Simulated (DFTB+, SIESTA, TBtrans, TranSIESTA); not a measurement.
**Green-function transport: 1,3-benzenedithiolate between two C chains**

Aim: how much does the transmission of 1,3-benzenedithiolate between two C chains hang on the level of theory, and what does each level cost? The current runs along the third cell vector; the first and last atoms are layers of the leads.

Calculated with SIESTA 5.4.2, TranSIESTA 5.4.2, TBtrans 5.4.2, DFTB+ 25.1 with libNEGF and DFTB+ 25.1; PBE, numerical atomic orbitals (DZP), PseudoDojo norm-conserving files converted to PSML; other levels are named step by step, in the first sound run; inputs show where later runs differ.

Most raw output is cut from this account.

**1. Set-up**

The cell holds 28 atoms: 22 C, 2 S and 4 H. Its edges and angles: a = 17.145 Å, b = 9.000 Å, c = 26.032 Å, α = 90.0°, β = 90.0°, γ = 90.0°. Regions: left electrode layer, 6 atoms (6 C); scattering region, 16 atoms (10 C, 2 S and 4 H); right electrode layer, 6 atoms (6 C). Vacuum lies along a and b. The structure's axis is c.

Coordinates:

```xyz
28
Lattice="17.1446 0.0000 0.0000 0.0000 9.0000 0.0000 0.0000 0.0000 26.0319" Properties=species:S:1:pos:R:3
C     8.5723    4.5000    0.6400
C     8.5723    4.5000    1.9200
C     8.5723    4.5000    3.2000
C     8.5723    4.5000    4.4800
C     8.5723    4.5000    5.7600
C     8.5723    4.5000    7.0400
C     8.5723    4.5000    8.3200
C     8.5723    4.5000    9.6000
S     9.8377    5.5175   10.2526
H    12.6650    5.5171   10.8725
C    10.7124    5.5043   11.8029
C    12.1096    5.5109   11.8078
H     8.9289    5.5258   13.0159
C    10.0157    5.5084   13.0159
C    12.8074    5.5133   13.0159
H    13.8946    5.5207   13.0160
C    12.1096    5.5109   14.2241
C    10.7124    5.5043   14.2290
H    12.6650    5.5171   15.1594
S     9.8377    5.5175   15.7793
C     8.5723    4.5000   16.4319
C     8.5723    4.5000   17.7119
C     8.5723    4.5000   18.9919
C     8.5723    4.5000   20.2719
C     8.5723    4.5000   21.5519
C     8.5723    4.5000   22.8319
C     8.5723    4.5000   24.1119
C     8.5723    4.5000   25.3919
```

**2. The electrode**

The half-infinite leads enter through self-energies, which come from the Hamiltonian of one bulk principal layer. This run also gives the lead's Fermi level, to which the junction is matched.

ELEC.fdf

```
SystemLabel ELEC
NumberOfAtoms 6
NumberOfSpecies 3
%block ChemicalSpeciesLabel
  1 6 C
  2 16 S
  3 1 H
%endblock ChemicalSpeciesLabel
LatticeConstant 1.0 Ang
%block LatticeVectors
  17.144562 0.000000 0.000000
  0.000000 9.000000 0.000000
  0.000000 0.000000 7.680000
%endblock LatticeVectors
AtomicCoordinatesFormat Ang
%block AtomicCoordinatesAndAtomicSpecies
  8.572281 4.500000 0.640000 1
  8.572281 4.500000 1.920000 1
  8.572281 4.500000 3.200000 1
  8.572281 4.500000 4.480000 1
  8.572281 4.500000 5.760000 1
  8.572281 4.500000 7.040000 1
%endblock AtomicCoordinatesAndAtomicSpecies
XC.Functional GGA
XC.Authors PBE
PAO.BasisSize DZP
PAO.EnergyShift 0.01 Ry
PAO.SplitNorm 0.15
Mesh.Cutoff 250 Ry
ElectronicTemperature 300 K
Spin non-polarized
MaxSCFIterations 200
SCF.MustConverge true
SCF.DM.Tolerance 0.0001
SCF.H.Tolerance 0.001 eV
SCF.Mixer.Method Pulay
SCF.Mixer.Weight 0.1
SCF.Mixer.History 10
WriteMullikenPop 1
%block kgrid.MonkhorstPack
  1 0 0 0.0
  0 1 0 0.0
  0 0 40 0.0
%endblock kgrid.MonkhorstPack
Diag.ParallelOverK true
TS.HS.Save true
```

Command:

```sh
$ OMP_NUM_THREADS=1 siesta ELEC.fdf > dzp.lead.out
```

The job ended after 15 s (1 MPI rank of Intel Xeon Platinum 8488C (Sapphire Rapids), shared host; peak memory 0.33 GiB).

This step gave:

```
free energy                                    : -974.2668 eV
Fermi energy                                   : -4.810 eV
orbitals                                       : 78
largest coupling past the next principal layer : 0 eV
```

SIESTA lists orbital radii in bohr. The longest on the lead's atoms, 5.44 bohr, is 2.88 Å, so two such orbitals overlap up to 5.75 Å; the nearest atoms of layers two apart are 8.96 Å apart. The projectors of the pseudopotentials let the Hamiltonian reach a little farther than the overlap.

A principal layer may touch only the next one. The stored Hamiltonian has no element past the next layer.

**3. Self-consistent junction, 0 V, case PBE, DZP**

This step: PBE, numerical atomic orbitals (DZP), PseudoDojo norm-conserving files converted to PSML; open system by non-equilibrium Green functions (TranSIESTA 5.4.2).

The scattering region is made self-consistent with the leads attached; the density comes from a contour in the complex plane, and the charge is free to flow in or out.

DEV.fdf

```
SystemLabel DEV
NumberOfAtoms 28
NumberOfSpecies 3
%block ChemicalSpeciesLabel
  1 6 C
  2 16 S
  3 1 H
%endblock ChemicalSpeciesLabel
LatticeConstant 1.0 Ang
%block LatticeVectors
  17.144562 0.000000 0.000000
  0.000000 9.000000 0.000000
  0.000000 0.000000 26.031878
%endblock LatticeVectors
AtomicCoordinatesFormat Ang
%block AtomicCoordinatesAndAtomicSpecies
  8.572281 4.500000 0.640000 1
  8.572281 4.500000 1.920000 1
  8.572281 4.500000 3.200000 1
  8.572281 4.500000 4.480000 1
  8.572281 4.500000 5.760000 1
  8.572281 4.500000 7.040000 1
  8.572281 4.500000 8.320000 1
  8.572281 4.500000 9.600000 1
  9.837731 5.517463 10.252613 2
  12.665041 5.517060 10.872468 3
  10.712440 5.504317 11.802863 1
  12.109577 5.510895 11.807769 1
  8.928865 5.525812 13.015932 3
  10.015659 5.508406 13.015936 1
  12.807427 5.513282 13.015949 1
  13.894562 5.520674 13.015954 3
  12.109567 5.510908 14.224122 1
  10.712430 5.504330 14.229016 1
  12.665022 5.517083 15.159428 3
  9.837706 5.517490 15.779257 2
  8.572281 4.500000 16.431878 1
  8.572281 4.500000 17.711878 1
  8.572281 4.500000 18.991878 1
  8.572281 4.500000 20.271878 1
  8.572281 4.500000 21.551878 1
  8.572281 4.500000 22.831878 1
  8.572281 4.500000 24.111878 1
  8.572281 4.500000 25.391878 1
%endblock AtomicCoordinatesAndAtomicSpecies
XC.Functional GGA
XC.Authors PBE
PAO.BasisSize DZP
PAO.EnergyShift 0.01 Ry
PAO.SplitNorm 0.15
Mesh.Cutoff 250 Ry
ElectronicTemperature 300 K
Spin non-polarized
MaxSCFIterations 200
SCF.MustConverge true
SCF.DM.Tolerance 0.002
SCF.H.Tolerance 0.03 eV
TS.SCF.DM.Tolerance 0.0001
TS.SCF.H.Tolerance 2.205e-04 Ry
SCF.Mixer.Method Pulay
SCF.Mixer.Weight 0.1
SCF.Mixer.History 10
WriteMullikenPop 1
%block kgrid.MonkhorstPack
  1 0 0 0.0
  0 1 0 0.0
  0 0 6 0.0
%endblock kgrid.MonkhorstPack
%block TS.Elecs
  Left
  Right
%endblock TS.Elecs
%block TS.Elec.Left
  HS ELEC.TSHS
  chemical-potential Left
  semi-inf-direction -A3
  electrode-position 1
  bulk true
  Eta 0.0001 eV
  Out-of-core true
  tbt.Out-of-core false
%endblock TS.Elec.Left
%block TS.Elec.Right
  HS ELEC.TSHS
  chemical-potential Right
  semi-inf-direction +A3
  electrode-position end -1
  bulk true
  Eta 0.0001 eV
  Out-of-core true
  tbt.Out-of-core false
%endblock TS.Elec.Right
%block TS.ChemPots
  Left
  Right
%endblock TS.ChemPots
%block TS.ChemPot.Left
  mu V/2
  contour.eq
    begin
      C-Left
      T-Left
    end
%endblock TS.ChemPot.Left
%block TS.Contour.C-Left
  part circle
  from -40.0 eV + V/2 to -10 kT + V/2
  points 25
  method g-legendre
%endblock TS.Contour.C-Left
%block TS.Contour.T-Left
  part tail
  from prev to inf
  points 10
  method g-fermi
%endblock TS.Contour.T-Left
%block TS.ChemPot.Right
  mu -V/2
  contour.eq
    begin
      C-Right
      T-Right
    end
%endblock TS.ChemPot.Right
%block TS.Contour.C-Right
  part circle
  from -40.0 eV - V/2 to -10 kT - V/2
  points 25
  method g-legendre
%endblock TS.Contour.C-Right
%block TS.Contour.T-Right
  part tail
  from prev to inf
  points 10
  method g-fermi
%endblock TS.Contour.T-Right
TS.Elecs.Neglect.Principal true
TS.Contours.Eq.Pole 2.5 eV
%block TS.Contours.nEq
  neq
%endblock TS.Contours.nEq
%block TS.Contour.nEq.neq
  part line
  from -|V|/2 - 5 kT to |V|/2 + 5 kT
  delta 0.02 eV
  method mid-rule
%endblock TS.Contour.nEq.neq
Diag.ParallelOverK true
SaveElectrostaticPotential true
DM.UseSaveDM true
SolutionMethod transiesta
TS.Voltage 0 eV
TS.SCF.dQ.Converge false
TS.Contours.nEq.Eta 0.005 eV
```

Command:

```sh
$ OMP_NUM_THREADS=1 siesta DEV.fdf > dzp.scf0.out
```

Wall time 1.8 min (1 MPI rank); peak memory 0.71 GiB.

Numbers from this step:

- orbitals: 332
- excess charge of the open region: -0.00316 e

The open region is not held to a fixed charge; it ends 0.0032 electron under neutrality, which is small. The largest force on an atom between the electrode layers and over 3 Å from them is 2.3 eV/Å, so this geometry lies well off its minimum at this level.

**4. Transmission at zero bias, case PBE, DZP**

This step: PBE, numerical atomic orbitals (DZP), PseudoDojo norm-conserving files converted to PSML; open system by non-equilibrium Green functions (TBtrans 5.4.2).

T(E) comes from the Green function of the saved Hamiltonian with both leads attached, energy by energy.

TBT.fdf

```
TS.Voltage 0 eV
%block TBT.k
  1 0 0 0.0
  0 1 0 0.0
  0 0 1 0.0
%endblock TBT.k
%block TBT.Contour.line
  from -2.0125 eV to 2.0125 eV
  delta 0.025 eV
  method mid-rule
%endblock TBT.Contour.line
TBT.T.Bulk true
TBT.DOS.Gf true
TBT.T.Eig 3
TBT.Elecs.Eta 0.0001 eV
TBT.DOS.A true
TBT.Current.Orb true
%include DEV.fdf
```

Command:

```sh
$ OMP_NUM_THREADS=1 tbtrans TBT.fdf > dzp.tbt0.out
```

The job ended after 15 s (1 MPI rank; peak memory 0.2 GiB).

This step gave:

| Item | Value |
| --- | --- |
| transmission at the Fermi level | 0.006771 |
| open channels of the lead | 2.000 |
| conductance | 0.006898 G₀ |
| thermopower | 30.65 μV/K |

One spin. Transmission against energy, zero at the Fermi level:

| energy (eV) | transmission |
| --- | --- |
| -2.000 | 0.325 |
| -1.900 | 0.305 |
| -1.800 | 0.284 |
| -1.700 | 0.264 |
| -1.600 | 0.247 |
| -1.500 | 0.231 |
| -1.400 | 0.217 |
| -1.300 | 0.203 |
| -1.200 | 0.188 |
| -1.100 | 0.171 |
| -1.000 | 0.151 |
| -0.900 | 0.129 |
| -0.800 | 0.106 |
| -0.700 | 0.0835 |
| -0.600 | 0.0634 |
| -0.500 | 0.0463 |
| -0.400 | 0.0328 |
| -0.300 | 0.0227 |
| -0.200 | 0.0154 |
| -0.100 | 0.0102 |
| 0.000 | 0.00677 |
| 0.100 | 0.00446 |
| 0.200 | 0.00295 |
| 0.300 | 0.00197 |
| 0.400 | 0.00134 |
| 0.500 | 9.4e-4 |
| 0.600 | 6.9e-4 |
| 0.700 | 5.5e-4 |
| 0.800 | 4.9e-4 |
| 0.900 | 4.9e-4 |
| 1.000 | 5.6e-4 |
| 1.100 | 7.1e-4 |
| 1.200 | 9.7e-4 |
| 1.300 | 0.00138 |
| 1.400 | 0.00202 |
| 1.500 | 0.00301 |
| 1.600 | 0.00459 |
| 1.700 | 0.00715 |
| 1.800 | 0.0115 |
| 1.900 | 0.0194 |
| 2.000 | 0.0336 |

Mulliken DOS an atom, one spin over height of the atomic layer and energy from the Fermi level.

Ten even steps from '_' (0.001 states/eV) to '@' (0.342 states/eV), each cell a mean:
```
::==++__--..--__++==::
::==--__::__::__--==::
::==--__..__..__--==::
::==::__________::==::
::++::__________::++::
::++::__________::++::
..++::__________::++..
..++--__________--++..
..**--__________--**..
..**--__________--**..
..**==__________==**..
..**++__________++**..
::##**__________**##::
::####__________####::
::**%%__________%%**::
--**@@__________@@**--
--++@@__..__..__@@++--
--++@@__..__..__@@++--
--==@@__..__..__@@==--
--==@@__..__..__@@==--
----@@__::__::__@@----
----%%__::..::__%%----
```
Columns: height of the atomic layer (Å) from 8.32 to 17.7 (not evenly spaced); rows upwards: energy from the Fermi level (eV) from -2 to 2.

One spin. The open channels of the lead stays at 2.00 for energy from -2 to 2 eV.

One spin; device region. Table of density of states, device by energy, zero at the Fermi level; read off at these points:

energy (eV), density of states, device (states/eV) and a bar from the least value:
```
     -2.0       1.66 ###########################
     -1.9       1.62 ##########################
     -1.8       1.59 #########################
     -1.7       1.57 ########################
     -1.6       1.55 ########################
     -1.5       1.54 #######################
     -1.4       1.53 #######################
     -1.3       1.53 #######################
     -1.2       1.52 #######################
     -1.1       1.52 #######################
     -1.0       1.50 ######################
     -0.9       1.48 #####################
     -0.8       1.45 ####################
     -0.7       1.40 ###################
     -0.6       1.35 #################
     -0.5       1.29 ################
     -0.4       1.22 ##############
     -0.3       1.16 ############
     -0.2       1.10 ##########
     -0.1       1.04 ########
      0.0       0.99 ######
      0.1       0.94 #####
      0.2       0.90 ####
      0.3       0.87 ###
      0.4       0.84 ##
      0.5       0.82 #
      0.6       0.80 #
      0.7       0.79 
      0.8       0.78 
      0.9       0.78 
      1.0       0.79 
      1.1       0.80 
      1.2       0.81 #
      1.3       0.84 ##
      1.4       0.88 ###
      1.5       0.93 #####
      1.6       1.00 #######
      1.7       1.11 ##########
      1.8       1.26 ###############
      1.9       1.47 #####################
      2.0       1.76 ##############################
```

Eigenchannel transmission against energy, zero at the Fermi level:

| energy (eV) | channel 1 | channel 2 |
| --- | --- | --- |
| -2.000 | 0.251 | 0.0732 |
| -1.900 | 0.225 | 0.0809 |
| -1.800 | 0.200 | 0.0840 |
| -1.700 | 0.183 | 0.0812 |
| -1.600 | 0.174 | 0.0727 |
| -1.500 | 0.170 | 0.0611 |
| -1.400 | 0.168 | 0.0491 |
| -1.300 | 0.165 | 0.0385 |
| -1.200 | 0.158 | 0.0296 |
| -1.100 | 0.148 | 0.0226 |
| -1.000 | 0.134 | 0.0171 |
| -0.900 | 0.116 | 0.0129 |
| -0.800 | 0.0962 | 0.00961 |
| -0.700 | 0.0764 | 0.00714 |
| -0.600 | 0.0581 | 0.00527 |
| -0.500 | 0.0425 | 0.00384 |
| -0.400 | 0.0301 | 0.00276 |
| -0.300 | 0.0207 | 0.00194 |
| -0.200 | 0.0140 | 0.00132 |
| -0.100 | 0.00938 | 8.6e-4 |
| 0.000 | 0.00625 | 5.2e-4 |
| 0.100 | 0.00417 | 2.9e-4 |
| 0.200 | 0.00281 | 1.3e-4 |
| 0.300 | 0.00192 | 4.6e-5 |
| 0.400 | 0.00133 | 6.7e-6 |
| 0.500 | 9.4e-4 | 1.0e-6 |
| 0.600 | 6.8e-4 | 1.7e-5 |
| 0.700 | 5.1e-4 | 4.8e-5 |
| 0.800 | 4.0e-4 | 9.1e-5 |
| 0.900 | 3.4e-4 | 1.5e-4 |
| 1.000 | 3.2e-4 | 2.4e-4 |
| 1.100 | 3.6e-4 | 3.5e-4 |
| 1.200 | 5.6e-4 | 4.1e-4 |
| 1.300 | 8.5e-4 | 5.3e-4 |
| 1.400 | 0.00131 | 7.1e-4 |
| 1.500 | 0.00204 | 9.8e-4 |
| 1.600 | 0.00325 | 0.00134 |
| 1.700 | 0.00534 | 0.00182 |
| 1.800 | 0.00913 | 0.00240 |
| 1.900 | 0.0163 | 0.00306 |
| 2.000 | 0.0299 | 0.00371 |

The conductance is 0.00690 G0. The largest eigenchannels at the Fermi level pass 0.0062 and 5.2e-4. The thermopower is positive, since T(E) falls through the Fermi level. By hand: With G0 = 2e²/h = 77.48 µS, G = 0.00690 × 77.48 µS = 0.534 µS, a resistance of 1.87 MΩ. Mott's formula S = −(π²k²T/3e) d ln T/dE has the factor 7.33 µV/K × eV at 300 K; T(−0.05 eV) = 0.008334 and T(+0.05 eV) = 0.005496 give a slope of -4.16 per eV and S ≈ 30.5 µV/K, against 30.6 from the full integral.

**5. The junction at zero bias, case basis SZP**

This step: PBE, numerical atomic orbitals (SZP), PseudoDojo norm-conserving files converted to PSML; open system by non-equilibrium Green functions (TranSIESTA 5.4.2).

Changed here: basis SZP. A smaller basis is cheaper as a rule and a larger one more complete; the conductance shows what that is worth. The electrode was run again at this level first.

Edit DEV.fdf of step 3 so:

```diff
@@ -47,3 +47,3 @@
 XC.Authors PBE
-PAO.BasisSize DZP
+PAO.BasisSize SZP
 PAO.EnergyShift 0.01 Ry
```

Command:

```sh
$ OMP_NUM_THREADS=1 siesta DEV.fdf > szp.scf0.out
```

Run time: 99 s. Hardware: 1 MPI rank; peak memory 0.68 GiB.

Numbers from this step:

- orbitals: 232
- excess charge of the open region: 0.00715 e

The open region is not held to a fixed charge; it ends 0.0072 electron over neutrality, which is small. The largest force on an atom between the electrode layers and over 3 Å from them is 3.6 eV/Å, so this geometry lies far from its minimum at this level.

**6. Transmission at zero bias, case basis SZP**

This step: PBE, numerical atomic orbitals (SZP), PseudoDojo norm-conserving files converted to PSML; open system by non-equilibrium Green functions (TBtrans 5.4.2).

TBT.fdf is that of step 4.

Command:

```sh
$ OMP_NUM_THREADS=1 tbtrans TBT.fdf > szp.tbt0.out
```

Elapsed: 3.4 s, on 1 MPI rank; peak memory 0.2 GiB.

One spin. The transmission by energy, zero at the Fermi level:

```csv
energy (eV),transmission
-2.000,0.278
-1.900,0.265
-1.800,0.249
-1.700,0.232
-1.600,0.216
-1.500,0.202
-1.400,0.191
-1.300,0.181
-1.200,0.172
-1.100,0.163
-1.000,0.151
-0.900,0.138
-0.800,0.121
-0.700,0.102
-0.600,0.0833
-0.500,0.0650
-0.400,0.0488
-0.300,0.0354
-0.200,0.0249
-0.100,0.0171
0.000,0.0115
0.100,0.00767
0.200,0.00504
0.300,0.00329
0.400,0.00215
0.500,0.00143
0.600,9.7e-4
0.700,7.1e-4
0.800,5.9e-4
0.900,5.8e-4
1.000,6.7e-4
1.100,8.9e-4
1.200,0.00126
1.300,0.00188
1.400,0.00286
1.500,0.00445
1.600,0.00709
1.700,0.0116
1.800,0.0196
1.900,0.0338
2.000,0.0572
```

The conductance is 0.0117 G0, 1.7 times that of the case PBE, DZP. The largest eigenchannels at the Fermi level pass 0.011 and 4.8e-4. The thermopower is positive, since T(E) falls through the Fermi level. By hand: Mott's formula S = −(π²k²T/3e) d ln T/dE has the factor 7.33 µV/K × eV at 300 K; T(−0.05 eV) = 0.01409 and T(+0.05 eV) = 0.009421 give a slope of -4.02 per eV and S ≈ 29.5 µV/K, against 29.5 from the full integral.

**7. The source contact**

This step: DFTB with the mio-1-1 Slater-Koster set, self-consistent charges, non-equilibrium Green functions with a Poisson solver (DFTB+ 25.1 with libNEGF).

Changed here: DFTB, mio. A cheaper Hamiltonian on the same geometry shows what the approximation costs. DFTB+ wants the junction with two more principal layers on either side as contacts, as in geo.gen. Each contact's Hamiltonian, charges and Fermi level come from a bulk run of its two layers; for a wire the k-points stand on the first axis by the program's rule. The drain runs alike.

dftb_in.hsd

```
Geometry = GenFormat {
  <<< "geo.gen"
}
Transport {
  Device {
    AtomRange = 1 28
    FirstLayerAtoms = 1 7 23
  }
  Contact {
    Id = "source"
    AtomRange = 29 40
  }
  Contact {
    Id = "drain"
    AtomRange = 41 52
  }
  Task = ContactHamiltonian {
    ContactId = "source"
  }
}
Hamiltonian = DFTB {
  SCC = Yes
  SccTolerance = 1e-05
  MaxSccIterations = 250
  Mixer = Broyden {
    MixingParameter = 0.05
  }
  SlaterKosterFiles = Type2FileNames {
    Prefix = "skf/"
    Separator = "-"
    Suffix = ".skf"
  }
  MaxAngularMomentum {
    C = "p"
    S = "d"
    H = "s"
  }
  TruncateSKRange = {
    SKMaxDistance [Angstrom] = 5.76
    HardCutoff = Yes
  }
  Filling = Fermi {
    Temperature [K] = 300
  }
  KPointsAndWeights = SupercellFolding {
    24 0 0
    0 1 0
    0 0 1
    0.5 0.0 0.0
  }
}
ParserOptions {
  ParserVersion = 14
}
```

geo.gen

```
52 C
  C S H
   1 1     8.572281     4.500000     0.640000
   2 1     8.572281     4.500000     1.920000
   3 1     8.572281     4.500000     3.200000
   4 1     8.572281     4.500000     4.480000
   5 1     8.572281     4.500000     5.760000
   6 1     8.572281     4.500000     7.040000
   7 1     8.572281     4.500000     8.320000
   8 1     8.572281     4.500000     9.600000
   9 2     9.837731     5.517463    10.252613
  10 3    12.665041     5.517060    10.872468
  11 1    10.712440     5.504317    11.802863
  12 1    12.109577     5.510895    11.807769
  13 3     8.928865     5.525812    13.015932
  14 1    10.015659     5.508406    13.015936
  15 1    12.807427     5.513282    13.015949
  16 3    13.894562     5.520674    13.015954
  17 1    12.109567     5.510908    14.224122
  18 1    10.712430     5.504330    14.229016
  19 3    12.665022     5.517083    15.159428
  20 2     9.837706     5.517490    15.779257
  21 1     8.572281     4.500000    16.431878
  22 1     8.572281     4.500000    17.711878
  23 1     8.572281     4.500000    18.991878
  24 1     8.572281     4.500000    20.271878
  25 1     8.572281     4.500000    21.551878
  26 1     8.572281     4.500000    22.831878
  27 1     8.572281     4.500000    24.111878
  28 1     8.572281     4.500000    25.391878
  29 1     8.572281     4.500000    -7.040000
  30 1     8.572281     4.500000    -5.760000
  31 1     8.572281     4.500000    -4.480000
  32 1     8.572281     4.500000    -3.200000
  33 1     8.572281     4.500000    -1.920000
  34 1     8.572281     4.500000    -0.640000
  35 1     8.572281     4.500000   -14.720000
  36 1     8.572281     4.500000   -13.440000
  37 1     8.572281     4.500000   -12.160000
  38 1     8.572281     4.500000   -10.880000
  39 1     8.572281     4.500000    -9.600000
  40 1     8.572281     4.500000    -8.320000
  41 1     8.572281     4.500000    26.671878
  42 1     8.572281     4.500000    27.951878
  43 1     8.572281     4.500000    29.231878
  44 1     8.572281     4.500000    30.511878
  45 1     8.572281     4.500000    31.791878
  46 1     8.572281     4.500000    33.071878
  47 1     8.572281     4.500000    34.351878
  48 1     8.572281     4.500000    35.631878
  49 1     8.572281     4.500000    36.911878
  50 1     8.572281     4.500000    38.191878
  51 1     8.572281     4.500000    39.471878
  52 1     8.572281     4.500000    40.751878
```

Command:

```sh
$ OMP_NUM_THREADS=1 dftb+ > mio11.source.out
```

Numbers from this step:

- Fermi energy: -4.966 eV

(Continued in part 2 of 2.)

[Logs are printed without paths, hosts, clocks, repeated set-up lines and the standing remarks that a program may print on its own settings, such as how far it seeks lower states.]

[Hosts, paths, dates, database ids (printed as entryN), source tags and the programs' standing remarks are cut or masked in the printed files.]
